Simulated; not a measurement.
Records of electronic-structure calculations.

```
! title: GeCl2 (model cell, started as fluorite): phonons and vibrational spectra
! method: DFT PBEsol, scalar-relativistic, plane waves, PAW
! program: unnamed code
! settings of one run: cutoff 420 eV, 8×8×8 k-mesh, 4×4×4 q-mesh, fixed occupations
! cost: 4 runs, 3.5 min in all on 4 threads of Arm Neoverse V2, shared host (the runs of this entry)
! notes: The structure was built from a prototype and need not be the compound’s stable phase. The program’s warnings: phonon interpolation lacks quadrupole term and vibrations at or below zero. The program warns that the interpolation holds no quadrupole term, so branches close to Γ can be off in this crystal. The starting cell was built on a prototype and not taken from a measurement, so the phase need not exist. With the macroscopic field of the longitudinal modes the top of the zone-centre spectrum lies at 224 cm⁻¹, against 198 cm⁻¹ without it. These are harmonic frequencies at zero temperature: [rest of the remark cut]
! space group after relaxation (within 0.01 Å): Fm-3m
! volume per atom: 22.8 Å³
! gap on the k-mesh: 2.41 eV
! highest optical mode at the zone centre (no LO-TO term): 198 cm⁻¹
! top of the zone-centre spectrum with the field: 224 cm⁻¹
! lowest optical zone-centre mode: -57.9 cm⁻¹
! mean high-frequency dielectric constant: 6.17
! largest Born charge (third of the trace): 4.06 e
! lowest mode on the q mesh (acoustic modes at Γ apart): -78.6 cm⁻¹
! highest frequency on the path or at a solved wavevector: 234 cm⁻¹
! imaginary modes on the 4×4×4 q mesh: yes
CELL_PARAMETERS angstrom
0.00000 3.24495 3.24495
3.24495 0.00000 3.24495
3.24495 3.24495 0.00000
ATOMIC_POSITIONS crystal
Ge 0.00000 0.00000 0.00000
Cl 0.25000 0.25000 0.25000
Cl 0.75000 0.75000 0.75000
```

[Logs are printed without paths, hosts, clocks, repeated set-up lines and the standing remarks that a program may print on its own settings, such as how far it seeks lower states.]

[Hosts, paths, dates, database ids (printed as entryN), source tags and the programs' standing remarks are cut or masked in the printed files.]
